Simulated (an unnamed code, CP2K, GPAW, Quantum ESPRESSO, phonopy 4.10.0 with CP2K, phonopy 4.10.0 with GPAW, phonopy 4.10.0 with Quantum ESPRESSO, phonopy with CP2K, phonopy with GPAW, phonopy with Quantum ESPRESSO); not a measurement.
# KVS3 (Pm-3m): frozen phonons in the unit cell

Is this structure of KVS3 (Pm-3m) stable at the zone centre, and do the programs agree?

Main program and level: Quantum ESPRESSO 7.5; DFT LDA, plane waves, GBRV ultrasoft pseudopotentials (first level).

This is a report of a sequence of runs, with most program output left out.

The structure was built from a prototype and need not be the compound's stable phase.

### 1. The structure

It takes space group Pm-3m (No. 221, cubic). Conventional cell: a = 4.665 Å, b = 4.665 Å, c = 4.665 Å, α = 90.00°, β = 90.00°, γ = 90.00°. Nearest to K lie 12 S at 3.30 Å. Nearest to V lie 6 S at 2.33 Å. Nearest to S lie 2 V at 2.33 Å and 4 K at 3.30 Å. Farther neighbours and most contacts between anions are not listed.

### 2. A probe with smearing

A cheap run with smearing and empty bands tells whether the crystal has a gap, which sets the smearing width and the k meshes later on.

This step: DFT LDA, scalar-relativistic, plane waves, PAW; PAW set soft_1 (unnamed code).

File input.yaml:

```yaml
crystal:
  lattice:
    - [4.6648, 0.0, 0.0]
    - [0.0, 4.6648, 0.0]
    - [0.0, 0.0, 4.6648]
  atoms:
    - { symbol: K, position: [0.0, 0.0, 0.0] }
    - { symbol: V, position: [0.5, 0.5, 0.5] }
    - { symbol: S, position: [0.5, 0.5, 0.0] }
    - { symbol: S, position: [0.5, 0.0, 0.5] }
    - { symbol: S, position: [0.0, 0.5, 0.5] }
kpoints:
  mp_grid: { grid: [4, 4, 4] }
hamiltonian:
  xc: lda
  pseudopotentials: { kind: paw, paw: { folder: soft_1 }, xc_functional: pbe }
scf:
  occupations: { method: gaussian, width: 0.1 }
output:
  forces: true
  stress: true
  eigenvalues: true
```

Started as:

```sh
dft run input.yaml --threads 4 --pin off --max-ram 9216MiB --backend cpu --events-out ev --progress --plain --runs-dir out
```

It took 0.7 s on 4 threads of Arm Neoverse V2, shared host; peak memory 0.35 GiB; 2.3 s of CPU time.

Worked out from the results:

```yaml
pressure: -5.239 GPa
volume_per_atom: 20.30 Å³
gap_on_the_k_mesh: 0 eV
```

No gap opens on this mesh, so smearing is kept; the start stands at -5.2 GPa.

### 3. The level's own cell, Quantum ESPRESSO LDA

A level has its own equilibrium cell, which is sought here; levels that aren't relaxed below take the first one's cell. Plane waves with GBRV ultrasoft potentials: the basis doesn't move with the atoms and converges with the cutoff.

This step: DFT LDA, plane waves, GBRV ultrasoft pseudopotentials (Quantum ESPRESSO 7.5).

File relax.py:

```python
import os
import numpy as np
from ase.io import read, write
from ase.calculators.espresso import Espresso, EspressoProfile
from ase.constraints import FixSymmetry
from ase.optimize import BFGS
from ase.filters import FrechetCellFilter

def calculator(label):
    return Espresso(profile=EspressoProfile(command='mpirun -n 4 pw.x -nk 4', pseudo_dir=os.path.abspath('pseudo')), directory=label,
                    pseudopotentials={'K': 'K.upf', 'V': 'V.upf', 'S': 'S.upf'}, kpts=(8, 8, 8),
                    input_data=dict(ecutwfc=54.0, ecutrho=324.0, occupations='smearing', smearing='fd', degauss=0.00735, conv_thr=1e-10,
                                    mixing_beta=0.7, electron_maxstep=200, tprnfor=True, tstress=True, disk_io='none'))

atoms = read('POSCAR')
atoms.set_constraint(FixSymmetry(atoms, symprec=1e-3))
atoms.calc = calculator('relax')
opt = BFGS(FrechetCellFilter(atoms), trajectory='relax.traj')
if not opt.run(fmax=0.002, steps=80):
    raise RuntimeError('relaxation not converged')
print('cell', atoms.cell.cellpar().round(4), 'volume per atom', round(atoms.get_volume() / len(atoms), 4))
```

File POSCAR:

```
K  V  S 
 1.0000000000000000
     4.6647999999999996    0.0000000000000000    0.0000000000000000
     0.0000000000000000    4.6647999999999996    0.0000000000000000
     0.0000000000000000    0.0000000000000000    4.6647999999999996
 K   V   S  
   1   1   3
Direct
  0.0000000000000000  0.0000000000000000  0.0000000000000000
  0.5000000000000000  0.5000000000000000  0.5000000000000000
  0.5000000000000000  0.5000000000000000  0.0000000000000000
  0.5000000000000000  0.0000000000000000  0.5000000000000000
  0.0000000000000000  0.5000000000000000  0.5000000000000000
```

Started as:

```sh
python relax.py
```

Hardware: 4 MPI ranks.

The steps of the relaxation:

```csv
step,energy less that of the first step (eV),volume (Å³)
1,0.0000,101.51
2,-0.0164,100.96
3,-0.1071,94.45
4,-0.1078,94.97
5,-0.1078,94.93
```

```csv
"conventional cell, symmetrised",before,after,change
a (Å),4.665,4.562,-2.2 %
b (Å),4.665,4.562,-2.2 %
c (Å),4.665,4.562,-2.2 %
volume (Å³/atom),20.30,18.99,-6.5 %
```

Final coordinates:

```cif
data_structure
_symmetry_space_group_name_H-M 'P 1'
_symmetry_Int_Tables_number 1
_cell_length_a 4.5618
_cell_length_b 4.5618
_cell_length_c 4.5618
_cell_angle_alpha 90.000
_cell_angle_beta 90.000
_cell_angle_gamma 90.000
_cell_volume 94.93
loop_
_atom_site_label
_atom_site_type_symbol
_atom_site_fract_x
_atom_site_fract_y
_atom_site_fract_z
_atom_site_occupancy
K1 K 0.00000 0.00000 0.00000 1
V2 V 0.50000 0.50000 0.50000 1
S3 S 0.50000 0.50000 0.00000 1
S4 S 0.50000 0.00000 0.50000 1
S5 S 0.00000 0.50000 0.50000 1
```

Numbers from this step:

| Property | Result |
| --- | --- |
| volume per atom | 18.99 Å³ |

The cutoff is raised for this step, since the stress converges more slowly than the forces and a low one would shrink the cell.

### 4. Displaced cells, Quantum ESPRESSO LDA (own cell)

At the zone centre all cells move alike, so single atoms of the unit cell are moved, by 0.02 Å along the few directions that symmetry leaves unlike.

File forces.py:

```python
import os
import numpy as np
from ase.io import read, write
from ase.calculators.espresso import Espresso, EspressoProfile
from glob import glob

def calculator(label):
    return Espresso(profile=EspressoProfile(command='mpirun -n 4 pw.x -nk 4', pseudo_dir=os.path.abspath('pseudo')), directory=label,
                    pseudopotentials={'K': 'K.upf', 'V': 'V.upf', 'S': 'S.upf'}, kpts=(8, 8, 8),
                    input_data=dict(ecutwfc=40.0, ecutrho=240.0, occupations='smearing', smearing='fd', degauss=0.00735, conv_thr=1e-10,
                                    mixing_beta=0.7, electron_maxstep=200, tprnfor=True, tstress=False, disk_io='none'))

forces = []
for name in sorted(glob('POSCAR-*')):
    atoms = read(name, format='vasp')
    atoms.calc = calculator(name.replace('POSCAR', 'disp'))
    forces.append(atoms.get_forces())
    print(name, 'energy', round(atoms.get_potential_energy(), 6), 'eV  largest force', round(float(abs(forces[-1]).max()), 5), 'eV/A', flush=True)
np.save('forces.npy', np.array(forces))
```

File POSCAR:

```
K  V  S 
 1.0000000000000000
     4.5618446000000006    0.0000000000000000    0.0000000000000000
     0.0000000000000000    4.5618446000000006    0.0000000000000000
     0.0000000000000000    0.0000000000000000    4.5618446000000006
 K   V   S  
   1   1   3
Direct
  0.0000000000000000  0.0000000000000000  0.0000000000000000
  0.5000000000000000  0.5000000000000000  0.5000000000000000
  0.5000000000000000  0.5000000000000000  0.0000000000000000
  0.5000000000000000  0.0000000000000000  0.5000000000000000
  0.0000000000000000  0.5000000000000000  0.5000000000000000
```

File displace.py:

```python
import phonopy
from phonopy.interface.calculator import read_crystal_structure, write_supercells_with_displacements

cell, info = read_crystal_structure('POSCAR', interface_mode='vasp')
ph = phonopy.Phonopy(cell, supercell_matrix=[1, 1, 1], primitive_matrix='P')
ph.generate_displacements(distance=0.02)
write_supercells_with_displacements('vasp', ph.supercell, ph.supercells_with_displacements)
ph.save('phonopy_disp.yaml')
print(len(ph.supercells_with_displacements), 'displaced supercells of', len(ph.supercell), 'atoms')
```

Started as:

```sh
python displace.py
python forces.py
```

The largest force components lie between 0.040 and 0.15 eV/Å. The forces are taken at 40 Ry, well under the cutoff of the relaxation, so they carry a larger basis error.

### 5. Force constants by phonopy, Quantum ESPRESSO LDA (own cell)

Forces over shifts give the constants, symmetry fills in the rest, and the drift of the forces is removed so that the acoustic modes vanish at Γ.

File phonons.py:

```python
import numpy as np
import phonopy

ph = phonopy.load('phonopy_disp.yaml', produce_fc=False, is_nac=False)
f = np.load('forces.npy')
ph.forces = f - f.mean(axis=1, keepdims=True)
ph.produce_force_constants()
ph.symmetrize_force_constants()
ph.run_qpoints([[0, 0, 0]])
print('THz', np.round(ph.qpoints.frequencies[0], 3))
ph.set_irreps([0, 0, 0], degeneracy_tolerance=0.05)
ph.show_irreps()
```

Started as:

```sh
python phonons.py
```

Numbers from this step:

```yaml
highest_optical_zone_centre_mode_no_lo_to_term: 346.7 cm⁻¹
lowest_optical_zone_centre_mode: -61.18 cm⁻¹
```

No LO-TO term; unit eigenvectors of the mass-weighted matrix. The modes at Γ (shares of kinetic energy by element, %) (negative means imaginary):

```csv
mode,frequency (cm⁻¹),symmetry,K %,V %,S %
1,-61.2,T1u,6,66,28
2,-61.2,T1u,6,66,28
3,-61.2,T1u,6,66,28
4,0.0,T1u,21,27,52
5,0.0,T1u,21,27,52
6,0.0,T1u,21,27,52
7,131.1,T2u,0,0,100
8,131.1,T2u,0,0,100
9,131.1,T2u,0,0,100
10,138.6,T1u,73,0,27
11,138.6,T1u,73,0,27
12,138.6,T1u,73,0,27
13,346.7,T1u,0,7,93
14,346.7,T1u,0,7,93
15,346.7,T1u,0,7,93
```

Displacements in mode 1 (-61.2 cm⁻¹), the largest set to 1:
```
K1  -0.35 -0.03  0.05
V2   1.00  0.08 -0.13
S3  -0.58 -0.05  0.00
S4  -0.58  0.00  0.08
S5  -0.01 -0.05  0.08
```

Displacements in mode 9 (131.1 cm⁻¹), the largest set to 1:
```
K1   0.00  0.00  0.00
V2   0.00  0.00  0.00
S3  -0.08 -0.07  0.00
S4   0.08  0.00 -1.00
S5   0.00  0.07  1.00
```

The lowest optical mode at Γ is imaginary, 61i cm⁻¹.

### 6. Displaced cells, GPAW LDA

Plane waves don't move with the atoms and converge with the cutoff; the PAW setups add fixed atomic parts.

This step: DFT LDA, scalar-relativistic, plane waves, GPAW PAW setups (GPAW 26.7.0).

File forces.py:

```python
import os
import numpy as np
from ase.io import read, write
from gpaw import GPAW, PW, FermiDirac
from glob import glob
from ase.parallel import parprint, world

def calculator(label):
    return GPAW(mode=PW(600), xc='LDA', kpts={'size': (8, 8, 8), 'gamma': True}, occupations=FermiDirac(0.1),
                convergence={'forces': 1e-4, 'density': 1e-7}, maxiter=200, txt=label + '.txt')

forces = []
for name in sorted(glob('POSCAR-*')):
    atoms = read(name, format='vasp')
    atoms.calc = calculator(name.replace('POSCAR', 'disp'))
    forces.append(atoms.get_forces())
    parprint(name, 'energy', round(atoms.get_potential_energy(), 6), 'eV  largest force', round(float(abs(forces[-1]).max()), 5), 'eV/A', flush=True)
if world.rank == 0:
    np.save('forces.npy', np.array(forces))
```

POSCAR is that of step 4.

displace.py is that of step 4.

Started as:

```sh
python displace.py
mpirun -n 4 gpaw python forces.py
```

Worked out from the results:

| Item | Value |
| --- | --- |
| net force left over, by displaced cell | 0, 0, 1.00e-5 eV/Å |

The largest force components lie between 0.040 and 0.15 eV/Å.

### 7. Force constants by phonopy, GPAW LDA

phonons.py is that of step 5.

Started as:

```sh
python phonons.py
```

Numbers from this step:

- highest optical zone-centre mode (no LO-TO term): 344.0 cm⁻¹
- lowest optical zone-centre mode: -70.49 cm⁻¹

No LO-TO term; unit eigenvectors of the mass-weighted matrix. The modes at Γ (shares of kinetic energy by element, %) (negative means imaginary):

```csv
mode,frequency (cm⁻¹),symmetry,K %,V %,S %
1,-70.5,T1u,6,66,28
2,-70.5,T1u,6,66,28
3,-70.5,T1u,6,66,28
4,0.0,T1u,21,27,52
5,0.0,T1u,21,27,52
6,0.0,T1u,21,27,52
7,130.9,T2u,0,0,100
8,130.9,T2u,0,0,100
9,130.9,T2u,0,0,100
10,138.0,T1u,73,0,27
11,138.0,T1u,73,0,27
12,138.0,T1u,73,0,27
13,344.0,T1u,0,6,94
14,344.0,T1u,0,6,94
15,344.0,T1u,0,6,94
```

The highest optical mode goes from 346.7 cm⁻¹ in the first level to 344.0 cm⁻¹ in the same cell.

### 8. The two compared: Quantum ESPRESSO LDA GBRV ultrasoft 40 (own cell) and GPAW LDA 600

Both runs label their modes, so like is set beside like.

Numbers from this step:

| Property | Result |
| --- | --- |
| root-mean-square difference | 4.86 cm⁻¹ |
| largest difference | 9.31 cm⁻¹ |

Optical modes, paired by symmetry label. Frequencies side by side, by row:

```csv
q (reciprocal lattice),mode,Quantum ESPRESSO LDA GBRV ultrasoft 40 (own cell) (cm⁻¹),GPAW LDA 600 (cm⁻¹)
0 0 0,1,-61.18,-70.49
0 0 0,2,-61.18,-70.49
0 0 0,3,-61.18,-70.49
0 0 0,7,131.1,130.9
0 0 0,8,131.1,130.9
0 0 0,9,131.1,130.9
0 0 0,10,138.6,138
0 0 0,11,138.6,138
0 0 0,12,138.6,138
0 0 0,13,346.7,344
0 0 0,14,346.7,344
0 0 0,15,346.7,344
```

The largest difference on the solved modes is 9.3 cm⁻¹, 2.7 % of the first level's highest frequency, on a mode that goes from 61i to 70i cm⁻¹.

### 9. Forces on displaced atoms, GPAW LDA dzp

Atomic orbitals (dzp) on a grid make a smaller and less complete basis than plane waves.

This step: DFT LDA, scalar-relativistic, numerical atomic orbitals (dzp), GPAW PAW setups (GPAW 26.7.0).

forces.py, as its differences from that of step 6:

```diff
@@ -3,3 +3,3 @@
 from ase.io import read, write
-from gpaw import GPAW, PW, FermiDirac
+from gpaw import GPAW, FermiDirac
 from glob import glob
@@ -8,4 +8,4 @@
 def calculator(label):
-    return GPAW(mode=PW(600), xc='LDA', kpts={'size': (8, 8, 8), 'gamma': True}, occupations=FermiDirac(0.1),
-                convergence={'forces': 1e-4, 'density': 1e-7}, maxiter=200, txt=label + '.txt')
+    return GPAW(mode='lcao', basis='dzp', h=0.14, xc='LDA', kpts={'size': (8, 8, 8), 'gamma': True},
+                occupations=FermiDirac(0.1), convergence={'density': 1e-7}, maxiter=200, txt=label + '.txt')
```

POSCAR is that of step 6.

displace.py is that of step 6.

Started as:

```sh
python displace.py
mpirun -n 4 gpaw python forces.py
```

The run was cut off at its time limit.

The time allotted to this level ran out, so this level gives no phonons.

### 10. Forces on displaced atoms, CP2K GFN1-xTB

Extended tight binding keeps a minimal basis and fitted matrix elements, to save cost against DFT; its parameters were fitted to molecules.

This step: GFN1-xTB tight binding, periodic (CP2K 2026.2).

File forces.py:

```python
import os
import numpy as np
from ase.io import read, write
from ase.calculators.cp2k import CP2K
from glob import glob

INP = '''&FORCE_EVAL
 &DFT
  &QS
   METHOD xTB
   EPS_DEFAULT 1E-12
   &XTB
    GFN_TYPE 1
    DO_EWALD T
    CHECK_ATOMIC_CHARGES F
   &END
  &END
  &POISSON
   &EWALD
    EWALD_TYPE SPME
    ALPHA 1.0
    GMAX 75
   &END
  &END
  &KPOINTS
   SCHEME MONKHORST-PACK 8 8 8
   GAMMA_CENTERED T
  &END
  &SCF
   EPS_SCF 1E-6
   SCF_GUESS ATOMIC
   ADDED_MOS 10
   &DIAGONALIZATION
   &END
   &MIXING
    METHOD BROYDEN_MIXING
    ALPHA 0.2
    NBUFFER 10
   &END
   &SMEAR
    METHOD FERMI_DIRAC
    ELECTRONIC_TEMPERATURE 1160
   &END
  &END
 &END
&END'''

def calculator(label):
    return CP2K(command='mpirun -n 4 cp2k.psmp -s', label=label, xc=None, basis_set=None, basis_set_file=None, potential_file=None,
                pseudo_potential=None, cutoff=None, max_scf=200, poisson_solver=None, stress_tensor=False, print_level='MEDIUM', inp=INP)

forces = []
for name in sorted(glob('POSCAR-*')):
    atoms = read(name, format='vasp')
    atoms.calc = calculator(name.replace('POSCAR', 'disp'))
    forces.append(atoms.get_forces())
    print(name, 'energy', round(atoms.get_potential_energy(), 6), 'eV  largest force', round(float(abs(forces[-1]).max()), 5), 'eV/A', flush=True)
    atoms.calc.close()
np.save('forces.npy', np.array(forces))
```

POSCAR is that of step 9.

displace.py, as its differences from that of step 9:

```diff
@@ -5,3 +5,3 @@
 ph = phonopy.Phonopy(cell, supercell_matrix=[1, 1, 1], primitive_matrix='P')
-ph.generate_displacements(distance=0.02)
+ph.generate_displacements(distance=0.03)
 write_supercells_with_displacements('vasp', ph.supercell, ph.supercells_with_displacements)
```

Started as:

```sh
python displace.py
python forces.py
```

It took 3.9 min on 4 MPI ranks; 15 min of CPU time.

Worked out from the results:

```yaml
net_force_left_over_by_displaced_cell: 0, 0, 0 eV/Å
```

The largest force components lie between 0.062 and 0.16 eV/Å.

### 11. From forces to phonons, CP2K GFN1-xTB

phonons.py is that of step 7.

Started as:

```sh
python phonons.py
```

Numbers from this step:

```
highest optical zone-centre mode (no LO-TO term) : 288.8 cm⁻¹
lowest optical zone-centre mode                  : -217.3 cm⁻¹
```

No LO-TO term; unit eigenvectors of the mass-weighted matrix. The modes at Γ (shares of kinetic energy by element, %) (negative means imaginary):

```csv
mode,frequency (cm⁻¹),symmetry,K %,V %,S %
1,-217.3,T1u,10,67,23
2,-217.3,T1u,10,67,23
3,-217.3,T1u,10,67,23
4,0.0,T1u,21,27,52
5,0.0,T1u,21,27,52
6,0.0,T1u,21,27,52
7,91.6,T2u,0,0,100
8,91.6,T2u,0,0,100
9,91.6,T2u,0,0,100
10,109.2,T1u,69,0,31
11,109.2,T1u,69,0,31
12,109.2,T1u,69,0,31
13,288.8,T1u,0,6,94
14,288.8,T1u,0,6,94
15,288.8,T1u,0,6,94
```

Displacements in mode 3 (-217.3 cm⁻¹), the largest set to 1:
```
K1  -0.45  0.00  0.00
V2   1.00  0.00  0.00
S3  -0.52  0.00  0.00
S4  -0.52  0.00  0.00
S5   0.00  0.00  0.00
```

Displacements in mode 7 (91.6 cm⁻¹), the largest set to 1:
```
K1   0.00  0.00  0.00
V2   0.00  0.00  0.00
S3   1.00  0.69  0.00
S4  -1.00  0.00  0.09
S5   0.00 -0.69 -0.09
```

The highest optical mode goes from 347 cm⁻¹ in the first level to 289 cm⁻¹ in the same cell, which was relaxed with LDA and not with GFN1-xTB.

### 12. Side by side: Quantum ESPRESSO LDA GBRV ultrasoft 40 (own cell) and CP2K GFN1-xTB

Numbers from this step:

```yaml
root_mean_square_difference: 86.83 cm⁻¹
largest_difference: 156.2 cm⁻¹
```

Optical modes, paired by symmetry label. Frequencies side by side, by row:

```csv
q (reciprocal lattice),mode,Quantum ESPRESSO LDA GBRV ultrasoft 40 (own cell) (cm⁻¹),CP2K GFN1-xTB (cm⁻¹)
0 0 0,1,-61.18,-217.3
0 0 0,2,-61.18,-217.3
0 0 0,3,-61.18,-217.3
0 0 0,7,131.1,91.61
0 0 0,8,131.1,91.61
0 0 0,9,131.1,91.61
0 0 0,10,138.6,109.2
0 0 0,11,138.6,109.2
0 0 0,12,138.6,109.2
0 0 0,13,346.7,288.8
0 0 0,14,346.7,288.8
0 0 0,15,346.7,288.8
```

The largest difference on the solved modes is 156.2 cm⁻¹, 45 % of the first level's highest frequency, on a mode that goes from 61i to 217i cm⁻¹.

### 13. The ladder

Results are set side by side.

Optical modes at the zone centre, no LO-TO term. Levels:

```csv
level,volume (Å³/atom),highest (cm⁻¹),median (cm⁻¹),lowest optical (cm⁻¹),imaginary modes
Quantum ESPRESSO LDA GBRV ultrasoft 40 (own cell),18.99,346.7,134.8,-61.2,3
GPAW LDA 600,18.99,344,134.4,-70.5,3
CP2K GFN1-xTB,18.99,288.8,100.4,-217.3,3
```

The highest mode spans 288.8 to 346.7 cm⁻¹ over the rows.

### 14. What came out

| Quantity | Value |
| --- | --- |
| space group after relaxation | Pm-3m |
| highest and lowest optical mode, Quantum ESPRESSO LDA GBRV ultrasoft 40 (own cell) | 347 and -61 cm⁻¹ |
| highest and lowest optical mode, GPAW LDA 600 | 344 and -70 cm⁻¹ |
| highest and lowest optical mode, CP2K GFN1-xTB | 289 and -217 cm⁻¹ |
| highest optical zone-centre mode (no LO-TO term) (first level) | 346.7 cm⁻¹ |

**Reading.** With Quantum ESPRESSO LDA the optical modes of KVS3 at the zone centre run from 61i to 347 cm⁻¹, so the structure is a saddle point at this level. In the first level's cell, GPAW LDA 600 misses Quantum ESPRESSO LDA GBRV ultrasoft 40 by 1.4 %, and CP2K GFN1-xTB, the farthest, misses it by 25 % of its highest frequency (root mean square). GPAW LDA 600 and CP2K GFN1-xTB stand 24 % apart by the same measure. Imaginary modes count as negative numbers here; near zero a small change of the force constants moves a frequency far, so these shares overstate differences in soft modes and another measure could rank the levels otherwise. No phonons were obtained from GPAW LDA dzp. Every level has imaginary modes at the zone centre, so this structure is a saddle point. Fitted and semiempirical models are trusted only near the systems that they were fitted to. These are harmonic frequencies at zero temperature: anharmonic shifts and linewidths and thermal expansion are left out. In a metal the frequencies hang on the k mesh and the smearing, most of all near Kohn anomalies. The runs are without spin polarisation, although the cell has an odd electron count or an open d or f shell, so a magnetic state was not tested. The unnamed code's run uses PAW files made for PBE under another functional. The structure is a hypothetical one, built on a prototype. The electrons are smeared by 0.0999611 and 0.1 eV in the forces, which acts like an electron temperature; in a metal or semimetal, modes can move by several per cent with it and with the k mesh.

[Host names and launcher messages were left out of these logs when they were recorded.]

[Logs are printed without paths, hosts, clocks, repeated set-up lines and the standing remarks that a program may print on its own settings, such as how far it seeks lower states.]

[Hosts, paths, dates, database ids (printed as entryN), source tags and the programs' standing remarks are cut or masked in the printed files.]
